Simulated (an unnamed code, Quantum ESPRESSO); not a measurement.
# Evanescent states of LiBr, rock salt type, lattice constant set to 5.73 Å, part 2 of 4

Aim: how fast states decay in the gap of LiBr, rock salt type, lattice constant set to 5.73 Å.

Quantum ESPRESSO 7.5; plane-wave DFT, PBE, PseudoDojo norm-conserving pseudopotentials; cross-check by the unnamed code with PAW datasets.

So far. Step 2 (Ground state): The run needed 8 iterations to bring the estimated error under 1e-09 Ry.

The structure was built from a prototype and need not be the compound's stable phase.

**3. Complex band structure**

Level of this step: complex band structure by pwcond; plane-wave DFT, PBE, PseudoDojo norm-conserving pseudopotentials (Quantum ESPRESSO).

ikind = 0 solves one period of the crystal for all kz, real and complex, at each energy and k across. ewind and epsproj trim the two-dimensional plane-wave basis; nz1 sets the subslabs.

File cbs.in:

```
&inputcond
  outdir = './out'
  prefixl = 'scf'
  band_file = 'cbs'
  ikind = 0
  ewind = 4.0
  epsproj = 1e-05
  nz1 = 7
  energy0 = 6.9
  denergy = -0.23
/
4
  0.00000000 0.00000000 1.00000000
  0.50000000 0.00000000 1.00000000
  0.50000000 0.50000000 1.00000000
  0.25000000 0.00000000 1.00000000
40
```

Started as:

```
$ OMP_NUM_THREADS=1 mpirun -n 2 pwcond.x -in cbs.in > cbs.out
```

Log:

```text
[banner, memory and clock lines left out]
Program PWCOND v.7.5 starts

          URL

     ./out/scf.save/

     IMPORTANT: XC functional enforced from input :
     Exchange-correlation= PBE
                           (   1   4   3   4   0   0   0)
     Any further DFT definition will be discarded
     Please, verify this is what you really want

     Reading collected, re-writing distributed wavefunctions

===== INPUT FILE containing the left lead =====

     GEOMETRY:

     lattice parameter (alat)  =       7.6566  a.u.
     the volume                =     634.7906 (a.u.)^3
     the cross section         =      58.6242 (a.u.)^2
     l of the unit cell        =       1.4142 (alat)
     number of atoms/cell      =            4
     number of atomic types    =            2

     crystal axes: (cart. coord. in units of alat)
               a(1) = (  1.0000  0.0000  0.0000 )
               a(2) = (  0.0000  1.0000  0.0000 )
               a(3) = (  0.0000  0.0000  1.4142 )

   Cartesian axes

     site n.     atom                  positions (alat units)
          1        Li     tau(  1)=(  0.0000  0.0000  1.4142  )
          2        Br     tau(  2)=(  0.5000  0.5000  1.4142  )
          3        Li     tau(  3)=(  0.5000  0.5000  0.7071  )
          4        Br     tau(  4)=(  0.0000  0.0000  0.7071  )

     nr1s                      =           40
     nr2s                      =           40
     nr3s                      =           60
     nr1sx                     =           40
     nr2sx                     =           40
     nr3sx                     =           60
     nr1                       =           40
     nr2                       =           40
     nr3                       =           60
     nr1x                      =           40
     nr2x                      =           40
     nr3x                      =           60

 _______________________________
  Radii of nonlocal spheres:

     type       ibeta     ang. mom.          radius (alat units)
       Li         1         0                    0.1802
       Li         2         0                    0.1828
       Li         3         1                    0.1450
       Li         4         1                    0.1450
       Br         1         0                    0.2325
       Br         2         0                    0.2364
       Br         3         1                    0.1985
       Br         4         1                    0.2011
       Br         5         2                    0.2547
       Br         6         2                    0.2547
----- General information -----

----- Complex band structure calculation -----

     nrx                       =           40
     nry                       =           40
     nz1                       =            7

     energy0               =         6.9E+00
     denergy               =        -2.3E-01
     nenergy               =         40
     ecut2d                =         6.6E+01
     ewind                 =         4.0E+00
     epsproj               =         1.0E-05

     number of k_|| points=    4
                       cryst. coord.
        k(    1) = (   0.0000000   0.0000000), wk =   0.2500000
        k(    2) = (   0.5000000   0.0000000), wk =   0.2500000
        k(    3) = (   0.5000000   0.5000000), wk =   0.2500000
        k(    4) = (   0.2500000   0.0000000), wk =   0.2500000
----- Information about left lead -----

     nocros                   =           26
     noins                    =           26
     norb                     =           78
     norbf                    =           78
     nrz                      =           60

      iorb      type   ibeta   ang. mom.   m       position (alat)
        1        1       1        0        1   taunew(   1)=(  0.0000  0.0000  0.0000)
        2        1       2        0        1   taunew(   2)=(  0.0000  0.0000  0.0000)
        3        1       3        1        1   taunew(   3)=(  0.0000  0.0000  0.0000)
        4        1       3        1        2   taunew(   4)=(  0.0000  0.0000  0.0000)
        5        1       3        1        3   taunew(   5)=(  0.0000  0.0000  0.0000)
        6        1       4        1        1   taunew(   6)=(  0.0000  0.0000  0.0000)
        7        1       4        1        2   taunew(   7)=(  0.0000  0.0000  0.0000)
        8        1       4        1        3   taunew(   8)=(  0.0000  0.0000  0.0000)
        9        2       1        0        1   taunew(   9)=(  0.5000  0.5000  0.0000)
       10        2       2        0        1   taunew(  10)=(  0.5000  0.5000  0.0000)
       11        2       3        1        1   taunew(  11)=(  0.5000  0.5000  0.0000)
       12        2       3        1        2   taunew(  12)=(  0.5000  0.5000  0.0000)
       13        2       3        1        3   taunew(  13)=(  0.5000  0.5000  0.0000)
       14        2       4        1        1   taunew(  14)=(  0.5000  0.5000  0.0000)
       15        2       4        1        2   taunew(  15)=(  0.5000  0.5000  0.0000)
       16        2       4        1        3   taunew(  16)=(  0.5000  0.5000  0.0000)
       17        2       5        2        1   taunew(  17)=(  0.5000  0.5000  0.0000)
       18        2       5        2        2   taunew(  18)=(  0.5000  0.5000  0.0000)
       19        2       5        2        3   taunew(  19)=(  0.5000  0.5000  0.0000)
       20        2       5        2        4   taunew(  20)=(  0.5000  0.5000  0.0000)
       21        2       5        2        5   taunew(  21)=(  0.5000  0.5000  0.0000)
       22        2       6        2        1   taunew(  22)=(  0.5000  0.5000  0.0000)
       23        2       6        2        2   taunew(  23)=(  0.5000  0.5000  0.0000)
       24        2       6        2        3   taunew(  24)=(  0.5000  0.5000  0.0000)
       25        2       6        2        4   taunew(  25)=(  0.5000  0.5000  0.0000)
       26        2       6        2        5   taunew(  26)=(  0.5000  0.5000  0.0000)
       27        1       1        0        1   taunew(  27)=(  0.5000  0.5000  0.7071)
       28        1       2        0        1   taunew(  28)=(  0.5000  0.5000  0.7071)
       29        1       3        1        1   taunew(  29)=(  0.5000  0.5000  0.7071)
       30        1       3        1        2   taunew(  30)=(  0.5000  0.5000  0.7071)
       31        1       3        1        3   taunew(  31)=(  0.5000  0.5000  0.7071)
       32        1       4        1        1   taunew(  32)=(  0.5000  0.5000  0.7071)
       33        1       4        1        2   taunew(  33)=(  0.5000  0.5000  0.7071)
       34        1       4        1        3   taunew(  34)=(  0.5000  0.5000  0.7071)
[...]
2   0.0236 0.0471 0.0236   111111111111111111111111110000000000000000000000000000000000000000000000000000
    3   0.0471 0.0707 0.0236   111111111111111111111111110000000000000000000000000000000000000000000000000000
    4   0.0707 0.0943 0.0236   111111111111111111111111110000000000000000000000000000000000000000000000000000
    5   0.0943 0.1179 0.0236   111111111111111111111111110000000000000000000000000000000000000000000000000000
    6   0.1179 0.1414 0.0236   111111111111111111111111110000000000000000000000000000000000000000000000000000
    7   0.1414 0.1650 0.0236   111111111111111111111111110000000000000000000000000000000000000000000000000000
    8   0.1650 0.1886 0.0236   110000001111111111111111110000000000000000000000000000000000000000000000000000
    9   0.1886 0.2121 0.0236   000000001111111111111111110000000000000000000000000000000000000000000000000000
   10   0.2121 0.2357 0.0236   000000001100000011111111110000000000000000000000000000000000000000000000000000
   11   0.2357 0.2593 0.0236   000000000100000011111111110000000000000000000000000000000000000000000000000000
   12   0.2593 0.2828 0.0236   000000000000000000000000000000000000000000000000000000000000000000000000000000
   13   0.2828 0.3064 0.0236   000000000000000000000000000000000000000000000000000000000000000000000000000000
   14   0.3064 0.3300 0.0236   000000000000000000000000000000000000000000000000000000000000000000000000000000
   15   0.3300 0.3536 0.0236   000000000000000000000000000000000000000000000000000000000000000000000000000000
   16   0.3536 0.3771 0.0236   000000000000000000000000000000000000000000000000000000000000000000000000000000
   17   0.3771 0.4007 0.0236   000000000000000000000000000000000000000000000000000000000000000000000000000000
   18   0.4007 0.4243 0.0236   000000000000000000000000000000000000000000000000000000000000000000000000000000
   19   0.4243 0.4478 0.0236   000000000000000000000000000000000000000000000000000000000000000000000000000000
   20   0.4478 0.4714 0.0236   000000000000000000000000000000000001000000111111111100000000000000000000000000
   21   0.4714 0.4950 0.0236   000000000000000000000000000000000011000000111111111100000000000000000000000000
   22   0.4950 0.5185 0.0236   000000000000000000000000000000000011111111111111111100000000000000000000000000
   23   0.5185 0.5421 0.0236   000000000000000000000000001100000011111111111111111100000000000000000000000000
   24   0.5421 0.5657 0.0236   000000000000000000000000001111111111111111111111111100000000000000000000000000
   25   0.5657 0.5893 0.0236   000000000000000000000000001111111111111111111111111100000000000000000000000000
   26   0.5893 0.6128 0.0236   000000000000000000000000001111111111111111111111111100000000000000000000000000
   27   0.6128 0.6364 0.0236   000000000000000000000000001111111111111111111111111100000000000000000000000000
   28   0.6364 0.6600 0.0236   000000000000000000000000001111111111111111111111111100000000000000000000000000
   29   0.6600 0.6835 0.0236   000000000000000000000000001111111111111111111111111100000000000000000000000000
   30   0.6835 0.7071 0.0236   000000000000000000000000001111111111111111111111111100000000000000000000000000
   31   0.7071 0.7307 0.0236   000000000000000000000000001111111111111111111111111100000000000000000000000000
   32   0.7307 0.7542 0.0236   000000000000000000000000001111111111111111111111111100000000000000000000000000
   33   0.7542 0.7778 0.0236   000000000000000000000000001111111111111111111111111100000000000000000000000000
   34   0.7778 0.8014 0.0236   000000000000000000000000001111111111111111111111111100000000000000000000000000
   35   0.8014 0.8250 0.0236   000000000000000000000000001111111111111111111111111100000000000000000000000000
   36   0.8250 0.8485 0.0236   000000000000000000000000001111111111111111111111111100000000000000000000000000
   37   0.8485 0.8721 0.0236   000000000000000000000000001111111111111111111111111100000000000000000000000000
   38   0.8721 0.8957 0.0236   000000000000000000000000001100000011111111111111111100000000000000000000000000
   39   0.8957 0.9192 0.0236   000000000000000000000000000000000011111111111111111100000000000000000000000000
   40   0.9192 0.9428 0.0236   000000000000000000000000000000000011000000111111111100000000000000000000000000
   41   0.9428 0.9664 0.0236   000000000000000000000000000000000001000000111111111100000000000000000000000000
   42   0.9664 0.9899 0.0236   000000000000000000000000000000000000000000000000000000000000000000000000000000
   43   0.9899 1.0135 0.0236   000000000000000000000000000000000000000000000000000000000000000000000000000000
   44   1.0135 1.0371 0.0236   000000000000000000000000000000000000000000000000000000000000000000000000000000
   45   1.0371 1.0607 0.0236   000000000000000000000000000000000000000000000000000000000000000000000000000000
   46   1.0607 1.0842 0.0236   000000000000000000000000000000000000000000000000000000000000000000000000000000
   47   1.0842 1.1078 0.0236   000000000000000000000000000000000000000000000000000000000000000000000000000000
   48   1.1078 1.1314 0.0236   000000000000000000000000000000000000000000000000000000000000000000000000000000
   49   1.1314 1.1549 0.0236   000000000000000000000000000000000000000000000000000000000000000000000000000000
   50   1.1549 1.1785 0.0236   000000000000000000000000000000000000000000000000000000000000010000001111111111
   51   1.1785 1.2021 0.0236   000000000000000000000000000000000000000000000000000000000000110000001111111111
   52   1.2021 1.2257 0.0236   000000000000000000000000000000000000000000000000000000000000111111111111111111
   53   1.2257 1.2492 0.0236   000000000000000000000000000000000000000000000000000011000000111111111111111111
   54   1.2492 1.2728 0.0236   000000000000000000000000000000000000000000000000000011111111111111111111111111
   55   1.2728 1.2964 0.0236   000000000000000000000000000000000000000000000000000011111111111111111111111111
   56   1.2964 1.3199 0.0236   000000000000000000000000000000000000000000000000000011111111111111111111111111
   57   1.3199 1.3435 0.0236   000000000000000000000000000000000000000000000000000011111111111111111111111111
   58   1.3435 1.3671 0.0236   000000000000000000000000000000000000000000000000000011111111111111111111111111
   59   1.3671 1.3906 0.0236   000000000000000000000000000000000000000000000000000011111111111111111111111111
   60   1.3906 1.4142 0.0236   000000000000000000000000000000000000000000000000000011111111111111111111111111
 ngper, shell number =          305          43
 ngper, n2d =          305         105
---  E-Ef =    6.9000000  k =    0.0000000   0.0000000
---  ie =          1  ik =          1
 Nchannels of the left tip =            0
 Right moving states:
   k1(2pi/a)   k2(2pi/a)   E-Ef (eV)
 Left moving states:
   k1(2pi/a)   k2(2pi/a)   E-Ef (eV)

---  E-Ef =    6.6700000  k =    0.0000000   0.0000000
---  ie =          2  ik =          1
 Nchannels of the left tip =            2
 Right moving states:
   k1(2pi/a)   k2(2pi/a)   E-Ef (eV)
   0.4151368   0.0000000   6.6700000
  -0.4568794   0.0000000   6.6700000
 Left moving states:
   k1(2pi/a)   k2(2pi/a)   E-Ef (eV)
  -0.4151367  -0.0000000   6.6700000
   0.4568794  -0.0000000   6.6700000
[... further energies and points left out ...]
---  E-Ef =   -1.8400000  k =    0.2500000   0.0000000
---  ie =         39  ik =          4
 Nchannels of the left tip =            1
 Right moving states:
   k1(2pi/a)   k2(2pi/a)   E-Ef (eV)
  -0.4635461   0.0000000  -1.8400000
 Left moving states:
   k1(2pi/a)   k2(2pi/a)   E-Ef (eV)
   0.4635461  -0.0000000  -1.8400000

---  E-Ef =   -2.0700000  k =    0.2500000   0.0000000
---  ie =         40  ik =          4
 Nchannels of the left tip =            2
 Right moving states:
   k1(2pi/a)   k2(2pi/a)   E-Ef (eV)
  -0.1428197  -0.0000000  -2.0700000
   0.3191436   0.0000000  -2.0700000
 Left moving states:
   k1(2pi/a)   k2(2pi/a)   E-Ef (eV)
   0.1428197  -0.0000000  -2.0700000
  -0.3191436   0.0000000  -2.0700000

Note: The following floating-point exceptions are signalling: IEEE_UNDERFLOW_FLAG
Note: The following floating-point exceptions are signalling: IEEE_UNDERFLOW_FLAG
```

This step gave:

| Quantity | Value |
| --- | --- |
| peak of the smallest κ at the zone centre | 0.355 Å⁻¹ |
| energy of the peak at the zone centre | 2.07 eV |
| peak of the smallest κ at (1/2, 0) | 0.405 Å⁻¹ |
| peak of the smallest κ at (1/2, 1/2) | 0.549 Å⁻¹ |
| peak of the smallest κ at (1/4, 0) | 0.455 Å⁻¹ |

K across = (0, 0) in the cell's reciprocal vectors; values within 0.0025 1/Å of each other count once, columns are sorted by size at each energy, a dash where no further value was kept. Im kz of the slowest decaying states against energy, zero at the highest filled level of the SCF mesh:

```
energy (eV)  decay 1 (Å⁻¹)  decay 2 (Å⁻¹)  decay 3 (Å⁻¹)
      -2.07          0.753           1.43           1.59
      -1.84          0.684           1.41           1.57
      -1.38          0.502           1.38           1.53
      -1.15          0.364           1.36           1.51
      -0.92          0.009           1.35           1.49
      -0.46           1.31           1.45           1.64
      -0.23           1.30           1.43           1.62
       0.00          0.024          0.036           1.28
       0.46          0.236          0.419           1.25
       0.69          0.276          0.492           1.24
       0.92          0.305          0.547           1.22
       1.38           0.34          0.626           1.19
       1.61          0.349          0.655           1.18
       1.84          0.354           0.68           1.16
       2.30          0.351          0.719           1.13
       2.53          0.345          0.735           1.11
       2.99           0.32          0.761           1.08
       3.22          0.302          0.772           1.06
       3.45           0.28          0.781          0.928
       3.91          0.216          0.795          0.798
       4.14          0.168          0.738          0.806
       4.37          0.091          0.683          0.814
       4.83          0.571          0.824          0.833
       5.06          0.511          0.785          0.847
       5.29          0.446          0.744          0.874
       5.75          0.281          0.653          0.886
       5.98          0.139          0.603          0.868
       6.21          0.548          0.849           1.27
       6.67          0.415           0.81           1.27
       6.90          0.092          0.328          0.788
```

K across = (0, 0) in the cell's reciprocal vectors. Re kz of states that move upwards against energy, zero at the highest filled level of the SCF mesh:

```
energy (eV)  channel 1 (Å⁻¹)  channel 2 (Å⁻¹)  channel 3 (Å⁻¹)
      -2.07            0.276                -                -
      -1.84            0.376                -                -
      -1.38            0.534                -                -
      -1.15           -0.491                -                -
      -0.92           -0.421                -                -
      -0.46           -0.523           -0.523           -0.274
      -0.23           -0.343           -0.343           -0.186
       0.00                -                -                -
       0.46                -                -                -
       0.69                -                -                -
       0.92                -                -                -
       1.38                -                -                -
       1.61                -                -                -
       1.84                -                -                -
       2.30                -                -                -
       2.53                -                -                -
       2.99                -                -                -
       3.22                -                -                -
       3.45                -                -                -
       3.91                -                -                -
       4.14                -                -                -
       4.37                -                -                -
       4.83            0.191                -                -
       5.06            0.247                -                -
       5.29            0.296                -                -
       5.75            0.383                -                -
       5.98            0.424                -                -
       6.21            0.203            0.466                -
       6.67           -0.501            0.455                -
       6.90                -                -                -
```

K across = (1/2, 0) in the cell's reciprocal vectors; values within 0.0025 1/Å of each other count once, columns are sorted by size at each energy, a dash where no further value was kept. Im kz of the slowest decaying states against energy, zero at the highest filled level of the SCF mesh:

```
energy (eV)  decay 1 (Å⁻¹)  decay 2 (Å⁻¹)  decay 3 (Å⁻¹)
      -2.07           1.17           1.43           2.13
      -1.84           1.13           1.42           2.11
      -1.38          0.102           1.04           1.40
      -1.15          0.988           1.39           2.07
      -0.92          0.922           1.38           2.06
      -0.46          0.699           1.35           2.02
      -0.23           1.34           2.01              -
       0.00          0.175          0.653           1.33
       0.46          0.286          0.813           1.31
       0.69          0.319          0.845           1.29
       0.92          0.344          0.866           1.28
       1.38          0.378          0.886           1.25
       1.61          0.389           0.89           1.24
       1.84          0.397          0.891           1.23
       2.30          0.404          0.885           1.20
       2.53          0.405          0.879           1.19
       2.99          0.398          0.863           1.16
       3.22          0.391          0.853           1.14
       3.45          0.382          0.841           1.13
       3.91          0.357          0.814           1.10
       4.14           0.34          0.799           1.08
       4.37          0.319          0.783           1.07
       4.83          0.262          0.746           1.04
       5.06          0.222          0.726           1.03
       5.29          0.167          0.704           1.02
       5.75          0.656          0.996           1.55
       5.98          0.629          0.988           1.52
       6.21          0.599          0.984              -
       6.67          0.533              1           1.39
       6.90          0.117          0.493           1.04
```

(Continued in part 3 of 4.)

[Logs are printed without paths, hosts, clocks, repeated set-up lines and the standing remarks that a program may print on its own settings, such as how far it seeks lower states.]

[Hosts, paths, dates, database ids (printed as entryN), source tags and the programs' standing remarks are cut or masked in the printed files.]

[Maps of the electrostatic potential energy from the unnamed code leave out the sawtooth potential of an applied field or a dipole correction, so their vacuum need not be flat; planar profiles and work functions include it.]
